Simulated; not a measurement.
**free-standing triangular Ni monolayer, spacing 2.778 A: parallel and opposed starts**

Does free-standing triangular Ni monolayer, spacing 2.778 A prefer parallel or opposed moments?

Program: an electronic-structure code. Level of theory: PBE; plane-wave spin-polarised DFT, collinear, PAW, self-consistent single point; PAW set soft_1. Results are calculated unless marked as measured.

## (1) Starting point

The cell holds 1 atom: 1 Ni. Its edges and angles: a = 2.778 Å, b = 2.778 Å, c = 14.000 Å, α = 90.0°, β = 90.0°, γ = 120.0°. model lattice. Vacuum lies along c.

## (2) Run 1 (ferro +)

The density is converged from the given moments; the state reached depends on that start.

All moments start parallel, the simplest order.

Input file input.yaml:

```yaml
crystal:
  lattice:
    - [2.778, 0.0, 0.0]
    - [-1.389, 2.405819, 0.0]
    - [0.0, 0.0, 14.0]
  atoms:
    - { symbol: Ni, position: [0.0, 0.0, 0.5], spin: 1.0 }
magnetization:
  spin_polarized: true
kpoints:
  mp_grid: { grid: [14, 14, 1] }
hamiltonian:
  xc: pbe
  pseudopotentials: { kind: paw, paw: { folder: soft_1 } }
scf:
  occupations: { method: fermi_dirac, width: 0.1 }
  lower_state_search: "off"
checkpoint:
  write: ground.run
  compress: false
  write_wavefunctions: false
  write_every: 100000
output:
  write_density: true
  write_potential: true
  elf: true
  volumetric_format: npy
```

Command:

```sh
> dft run input.yaml --threads 4 --pin off --max-ram 8192MiB --backend cpu --events-out ev --progress --plain --runs-dir out
```

Numbers of over 12 decimals in the logs are rounded to 6 here.

Output:

```text
Engine: dft, aarch64-unknown-linux-gnu
Pseudopotentials: kind: paw
Pseudopotential: Ni, paw, valence charge 18, recommended cutoff 420 eV (normal), soft_1/Ni.paw
Functional definition: PBE
  parameter kappa = 0.804
  parameter beta = 0.066725
  exchange = pbe_x(kappa = kappa, mu = beta*pi^2/3)
  correlation = pbe_c(beta = beta)
Crystal: 1 atoms, lattice volume = 93.567 Å³
Basis set: ecut = 420 eV, 1847 PW (Γ)
Bands: 14, of which v1, the nominal top of the filled ones, is band 9 counted from 1 (8 counted from 0)
Symmetry: 24 space group operations
Space group: P6/mmm (ITA 191), of the structure as read, at distance tolerance 4.5e-5 Å
Magnetic group: BNS 191.233 (UNI 1463), of the structure as read, at distance tolerance 4.5e-5 Å
k-points: 24 of 196
Non-local potential: Ni, projectors of the file, l = 0: 3, l = 1: 2, l = 2: 3, l = 3: 1
PAW form: soft (Blöchl's): semilocal exchange-correlation on the pseudo side does not see the compensation charge
PAW one-centre angular grid: Ni, 590 points (default); XC on 64 Gauss nodes
Initial density: superposition of atomic densities (neutral atoms: chi_scale 0, normalization atom)
Starting moments: Σ|m| = 1 μB on 1 of 1 site
Initial wavefunctions: pseudopotential atomic-orbital guess
Functional: x = pbe(κ = 0.804, μ = 0.219515), c = pbe(β = 0.066725)
SCF iter   1: F=—  HF=-5838.729970 eV  |F-HF|=—  |Δ(HF+E_count)|=         —  Δρ=6.15e-2 (↑3.28e-2 ↓6.15e-2)  dr2=5.95e0  dr2_m=1.95e-1  M=0.616 μB ∫|m|=0.629 μB  β_m=0.30  ethr=3.10e-3  ⟨swp⟩=5.6  Hψ=3685  notcnv=0
preconditioner: auto → LDOS  [metal: Δε(μ)=0.069 eV  Ē_g=9.368 eV  σ=0.100 eV  W_gap=0.17  n_scr=8 (ndim 8)  ℏωp=12.1 eV  f_vac=0.704  D(μ)=3.52/eV (n_scr^D=10)]
spin=Collinear: LDOS preconditioning applied to the charge; magnetization (m = ρ↑ − ρ↓) channel mixes plain (no charge-response kernel on spin).
SCF iter   2: F=—  HF=-5838.012060 eV  |F-HF|=—  |Δ(HF+E_count)|=   7.18e-1  Δρ=1.54e-2 (↑1.54e-2 ↓1.19e-2)  dr2=8.22e-1  dr2_m=5.16e-3  M=0.847 μB ∫|m|=0.863 μB  β_m=1.00  ethr=3.10e-3  ⟨swp⟩=2.1  Hψ=1530  notcnv=0  defer=16
SCF iter   3: F=—  HF=-5837.892940 eV  |F-HF|=—  |Δ(HF+E_count)|=   1.19e-1  Δρ=1.04e-2 (↑1.04e-2 ↓3.81e-3)  dr2=2.74e-1  dr2_m=1.42e-2  M=0.893 μB ∫|m|=0.935 μB  β_m=1.00  ethr=3.10e-3  ⟨swp⟩=2.0  Hψ=908  notcnv=0  defer=16
SCF iter   4: F=—  HF=-5837.835232 eV  |F-HF|=—  |Δ(HF+E_count)|=   5.77e-2  Δρ=6.62e-3 (↑2.10e-3 ↓6.62e-3)  dr2=2.18e-2  dr2_m=1.15e-2  M=0.925 μB ∫|m|=1.005 μB  β_m=1.00  ethr=1.52e-3  ⟨swp⟩=3.3  Hψ=1303  notcnv=0  defer=14
SCF iter   5: F=—  HF=-5837.849731 eV  |F-HF|=—  |Δ(HF+E_count)|=   1.45e-2  Δρ=2.39e-3 (↑1.32e-3 ↓2.39e-3)  dr2=5.55e-3  dr2_m=5.02e-4  M=0.924 μB ∫|m|=1.015 μB  β_m=1.00  ethr=1.21e-4  ⟨swp⟩=2.2  Hψ=1075  notcnv=0  defer=13
SCF iter   6: F=—  HF=-5837.862804 eV  |F-HF|=—  |Δ(HF+E_count)|=   1.31e-2  Δρ=8.60e-4 (↑8.60e-4 ↓7.79e-4)  dr2=9.12e-4  dr2_m=1.12e-4  M=0.922 μB ∫|m|=1.015 μB  β_m=0.30  ethr=3.08e-5  ⟨swp⟩=2.1  Hψ=1143  notcnv=0  defer=12
Mixer restart at iter 6: flushing history
spin-set hold released at iteration 6 (site moments contracting): the magnetisation degrees of freedom join the quasi-Newton model from the next iteration; the mixer history was flushed
SCF iter   7: F=—  HF=-5837.867524 eV  |F-HF|=—  |Δ(HF+E_count)|=   4.72e-3  Δρ=7.92e-4 (↑6.38e-4 ↓7.92e-4)  dr2=1.18e-4  dr2_m=3.14e-4  M=0.924 μB ∫|m|=1.022 μB  β_m=0.65  ethr=5.07e-6  ⟨swp⟩=1.7  Hψ=823  notcnv=0  defer=12
SCF iter   8: F=—  HF=-5837.874005 eV  |F-HF|=—  |Δ(HF+E_count)|=   6.48e-3  Δρ=1.33e-3 (↑1.06e-3 ↓1.33e-3)  dr2=8.43e-4  dr2_m=5.92e-4  M=0.925 μB ∫|m|=1.037 μB  β_m=0.82  ethr=6.58e-7  ⟨swp⟩=2.4  Hψ=1318  notcnv=0  defer=12
SCF iter   9: F=—  HF=-5837.875867 eV  |F-HF|=—  |Δ(HF+E_count)|=   1.86e-3  Δρ=1.93e-3 (↑3.95e-4 ↓1.93e-3)  dr2=1.89e-3  dr2_m=6.34e-4  M=0.927 μB ∫|m|=1.049 μB  β_m=0.34  ethr=6.58e-7  ⟨swp⟩=2.2  Hψ=1358  notcnv=0  defer=10
SCF iter  10: F=—  HF=-5837.877067 eV  |F-HF|=—  |Δ(HF+E_count)|=   1.20e-3  Δρ=9.46e-4 (↑1.77e-4 ↓9.46e-4)  dr2=1.29e-4  dr2_m=2.11e-4  M=0.926 μB ∫|m|=1.050 μB  β_m=0.56  ethr=6.58e-7  ⟨swp⟩=2.1  Hψ=1367  notcnv=0  defer=8
SCF iter  11: F=—  HF=-5837.878486 eV  |F-HF|=—  |Δ(HF+E_count)|=   1.42e-3  Δρ=6.63e-4 (↑1.42e-4 ↓6.63e-4)  dr2=9.79e-5  dr2_m=1.19e-4  M=0.926 μB ∫|m|=1.060 μB  β_m=0.85  ethr=6.58e-7  ⟨swp⟩=2.5  Hψ=1233  notcnv=0  defer=8
SCF iter  12: F=—  HF=-5837.878396 eV  |F-HF|=—  |Δ(HF+E_count)|=   9.01e-5  Δρ=3.72e-4 (↑9.71e-5 ↓3.72e-4)  dr2=3.13e-5  dr2_m=3.22e-5  M=0.926 μB ∫|m|=1.056 μB  β_m=0.71  ethr=5.44e-7  ⟨swp⟩=2.0  Hψ=1230  notcnv=0  defer=8
SCF iter  13: F=—  HF=-5837.878454 eV  |F-HF|=—  |Δ(HF+E_count)|=   5.78e-5  Δρ=3.12e-4 (↑6.01e-5 ↓3.12e-4)  dr2=2.15e-5  dr2_m=2.14e-5  M=0.926 μB ∫|m|=1.056 μB  β_m=0.85  ethr=1.74e-7  ⟨swp⟩=1.6  Hψ=717  notcnv=0  defer=8
SCF iter  14: F=—  HF=-5837.878525 eV  |F-HF|=—  |Δ(HF+E_count)|=   7.13e-5  Δρ=1.16e-4 (↑1.10e-5 ↓1.16e-4)  dr2=2.70e-6  dr2_m=2.93e-6  M=0.926 μB ∫|m|=1.057 μB  β_m=0.93  ethr=1.20e-7  ⟨swp⟩=2.7  Hψ=1170  notcnv=0  defer=8
SCF iter  15: F=-5837.878535 eV  HF=-5837.878535 eV  |F-HF|=1.15e-8  |Δ(HF+E_count)|=   9.30e-6  Δρ=5.07e-6 (↑1.13e-6 ↓5.07e-6)  dr2=4.40e-9  dr2_m=5.90e-9  M=0.926 μB ∫|m|=1.057 μB  ethr=5.56e-10  ⟨swp⟩=4.5  Hψ=3238  notcnv=0
SCF 1 converged in 15 iterations: F = -5837.878535 eV  dr2 = 4.40e-9
  greatest PAW one-centre occupation: 1.001 electrons in one spin orbital (limit 2), on the Ni atom at site 0 (counted from 0), in its partial waves of l = 1
WARN: The output density's exchange-correlation potential varies sharply where the density is thin. Do not read a vacuum level from v_tot or v_xc, or from such a field of the output density. On a cell that repeats whose density bears no net charge and no dipole along the vacuum's axis use v_es (v_loc + v_h of the components); under efield.dipole_correction with no amplitude use v_es + v_field, which holds any externa [...]
SCF converged after 15 iterations
Magnetization: 0.9264 μB (9.4632 up, 8.5368 down)
Absolute magnetization: 1.0576 μB (∫|ρ↑−ρ↓|, with the PAW one-centre terms)
Spin contamination: 0.0229 ħ² per cell (⟨S²⟩ above its minimum at these occupations)
Per-site moments (μB) at R_I (Å): [(0.984830, 1.145925)]
Free energy (F): -5837.878535 eV
Harris-Foulkes:  -5837.878535 eV  (|F-HF|=1.15e-8)
Internal energy: -5837.776953 eV  (E = F + TS)
E sigma→0 (E₀):  -5837.827744 eV
Entropy (-TS):   -0.101582 eV (-101.582 meV/atom)
Fermi energy:    -2.338319 eV
--- Per-component energies (eV) ---
  E_band       = -637.173056
  E_kinetic    = 333.087832
  E_local      = -11624.521226  (includes V_loc(G=0)·N_el)
  E_nonlocal   = -112.310579
  E_hartree    = 5756.926097
  E_xc         = -108.240301
  E_vxc        = -139.235632  (∫ρ·V_xc dr)
  E_paw        = -1661.775626  (= ΣΔE_a)
  E_vpaw       = -608.050322  (= ΣTr[D̂ρ^β])
  E_aug_tail   = 0.000895  (compensation charges beyond the density's cutoff)
  E_ewald      = 1579.055955
  E_smearing   = -0.101582  (= −TS)
  E_closure    = 0.000000  (closes the sum)
  Σ components = -5837.878535   (vs F -5837.878535, Δ=0.00e0)
--- Band table (eV; the first three rows and the last of 48) ---
  k-point 0 ↑: bands = [... 5 lower, -3.9598, -3.9598, -3.6749, -3.3752, -3.3752, -0.8653, 2.3726, 3.4779, ... 1 higher]
  k-point 1 ↑: bands = [... 5 lower, -3.9882, -3.9163, -3.6494, -3.4584, -3.3833, -0.6701, 2.5009, 3.6162, ... 1 higher]
  k-point 2 ↑: bands = [... 5 lower, -4.0559, -3.7924, -3.6521, -3.5773, -3.4062, -0.1366, 2.8866, 4.0291, ... 1 higher]
  k-point 23 ↓: bands = [... 5 lower, -3.1699, -2.9279, -2.7365, -2.5697, 2.5162, 3.2133, 4.7573, 6.8927, ... 1 higher]
```

It took 3 s on 4 threads of Arm Neoverse V1, shared host; peak memory 0.34 GiB; 8.8 s of CPU time.

Site moment by atom:

| atom | site moment (μB) |
| --- | --- |
| Ni1 | 0.985 |

The run ends ferromagnetic, with moments up to 0.985 μB.

Spin density in the ca plane at fractional y = 0.000, with atoms of Ni within 0.2 Å of it.

Ten even steps from '0' (0.0 e/Å³) to '9' (3.1 e/Å³), each cell a mean:
```
0000000000000000000351000000000000000000
0000000000000000000000000000000000000000
0000000000000000000000000000000000000000
0000000000000000000000000000000000000000
0000000000000000000000000000000000000000
0000000000000000000000000000000000000000
0000000000000000000121000000000000000000
0000000000000000000592000000000000000000
```
Columns run along c (14.0 Å), rows up along a (2.8 Å). Atoms in or near the plane, at fractional coordinates: Ni at (0.50, 0.00).

Valence density in the ca plane at fractional y = 0.000, with atoms of Ni within 0.2 Å of it. It is the smooth field of the valence electrons, not physical close to the nuclei.

Values in e/Å³, 5 rows by 16 columns, each cell a mean:
```
 0  0  0  0  0  0  0  6 11  0  0  0  0  0  0  0
 0  0  0  0  0  0  0  0  1  0  0  0  0  0  0  0
 0  0  0  0  0  0  0  0  0  0  0  0  0  0  0  0
 0  0  0  0  0  0  0  1  2  0  0  0  0  0  0  0
 0  0  0  0  0  0  0 10 20  0  0  0  0  0  0  0
```
Columns run along c (14.0 Å), rows up along a (2.8 Å). Atoms in or near the plane, at fractional coordinates: Ni at (0.50, 0.00).

ELF in the ca plane at fractional y = 0.000, with atoms of Ni within 0.2 Å of it. It is the smooth field of the valence electrons, not physical close to the nuclei.

Ten even steps from '0' (0.00) to '9' (0.96), each cell a mean:
```
0000000000000001123685211100000000000000
0000000000000001111232111100000000000000
0000000000000001111111111000000000000000
0000000000000001122222221000000000000000
0000000000000001122112221000000000000000
0000000000000001111221111000000000000000
0000000000000001112463211100000000000000
0000000000000001123896221100000000000000
```
Columns run along c (14.0 Å), rows up along a (2.8 Å). Atoms in or near the plane, at fractional coordinates: Ni at (0.50, 0.00).

## (3) Order 2, typed as antiferro q=(0,1/2,0) +−

Wavevectors q are in fractions of the reciprocal vectors of the first cell as typed.

Opposed moments come next; the k mesh has the same density, so that energies compare.

This order needs a doubled cell of 2 atoms.

input.yaml, the sections that differ from step 2:

```yaml
crystal:
  lattice:
    - [2.778, 0.0, 0.0]
    - [-2.778, 4.811638, 0.0]
    - [0.0, 0.0, 14.0]
  atoms:
    - { symbol: Ni, position: [0.0, 0.0, 0.5], spin: 1.0 }
    - { symbol: Ni, position: [0.0, 0.5, 0.5], spin: -1.0 }
kpoints:
  mp_grid: { grid: [14, 7, 1] }
# magnetization, hamiltonian, scf, checkpoint: as in step 2
# output: removed
```

Output:

```text
[...]
Crystal: 2 atoms, lattice volume = 187.134 Å³
Basis set: ecut = 420 eV, 3675 PW (Γ)
Bands: 23, of which v1, the nominal top of the filled ones, is band 18 counted from 1 (17 counted from 0)
Symmetry: 8 space group operations
[...]
k-points: 32 of 98
[...]
Starting moments: Σ|m| = 2 μB on 2 of 2 sites
Starting magnetic order: antiferromagnet; a translation exchanges its spin sublattices: spin-degenerate at every k-point
[...]
SCF iter   1: F=—  HF=-11677.399546 eV  |F-HF|=—  |Δ(HF+E_count)|=         —  Δρ=5.10e-2 (↑5.10e-2 ↓5.10e-2)  dr2=1.25e1  dr2_m=5.12e-1  M=0.000 μB ∫|m|=1.228 μB  β_m=0.30  ethr=3.10e-3  ⟨swp⟩=6.7  Hψ=3528  notcnv=0
[...]
SCF iter  28: F=-11675.614464 eV  HF=-11675.614464 eV  |F-HF|=1.18e-9  |Δ(HF+E_count)|=   1.12e-7  Δρ=7.57e-7 (↑7.57e-7 ↓7.57e-7)  dr2=2.50e-10  dr2_m=6.37e-10  M=0.000 μB ∫|m|=1.817 μB  ethr=9.27e-11  ⟨swp⟩=1.0  Hψ=2207  notcnv=0
SCF 1 converged in 28 iterations: F = -11675.614464 eV  dr2 = 2.50e-10
[...]
SCF converged after 28 iterations
Magnetization: 0.0000 μB (18.0000 up, 18.0000 down)
Absolute magnetization: 1.8167 μB (∫|ρ↑−ρ↓|, with the PAW one-centre terms)
[...]
Per-site moments (μB) at R_I (Å): [(0.871411, 1.145925), (-0.871411, 1.145925)]
Free energy (F): -11675.614464 eV
[...]
Internal energy: -11675.364931 eV  (E = F + TS)
E sigma→0 (E₀):  -11675.489698 eV
Entropy (-TS):   -0.249533 eV (-124.767 meV/atom)
Fermi energy:    -2.143609 eV
[...]
```

Elapsed: 4.8 s, on 4 threads; peak memory 0.54 GiB; 17 s of CPU time.

Site moment by atom:

| atom | site moment (μB) |
| --- | --- |
| Ni1 | 0.871 |
| Ni2 | -0.871 |

The run ends antiferromagnetic, with moments up to 0.871 μB, 71.3 meV an atom above the first run in free energy.

## (4) Ranking

Lowest of the starts tried; no proof of the ground state. Ranking, by row:

| typed order | final state | order kept | energy over the lowest (meV an atom) | energy (meV a magnetic atom) | largest moment (μB) | net moment (μB a cell) | atoms |
| --- | --- | --- | --- | --- | --- | --- | --- |
| ferro + | ferromagnetic | yes | 0 | 0 | 0.985 | 0.926 | 1 |
| antiferro q=(0,1/2,0) +- | antiferromagnetic | yes | 71.3 | 71.3 | 0.871 | 0 | 2 |

## (5) Results

| Item | Value |
| --- | --- |
| lowest state found | ferromagnetic (typed ferro +) |
| largest site moment in that state | 0.985 μB |
| net moment a cell in that state | 0.93 μB |
| next state | antiferromagnetic, 71.3 meV a magnetic atom higher |

In words: Of the runs that finished, the ferromagnetic state from the start «ferro +» lies lowest, with moments up to 0.985 μB, 71 meV a magnetic atom below the next, an antiferromagnetic state. These are free energies at a smearing of 0.1 eV; extrapolated to zero width the step to the next state is 82.9 meV a magnetic atom.

**Limits.** Only free energies at a smearing of 0.1 eV are compared; with states at the Fermi level the differences shift at zero width. Only 2 distinct collinear end states were compared; further patterns, canted and longer-period orders are not in the ranking. The program's own search for lower states was off in the run that this rests on.

[Logs and program files are shortened in this print: banners, set-up blocks, solver, clock and traceback lines can be left out without a mark of their own.]

[Logs are printed without paths, hosts, clocks, repeated set-up lines and the standing remarks that a program may print on its own settings, such as how far it seeks lower states.]

[Hosts, paths, dates, database ids (printed as entryN), source tags and the programs' standing remarks are cut or masked in the printed files.]

[Where a cell is said to come from a database of computed structures, the database is the Materials Project.]
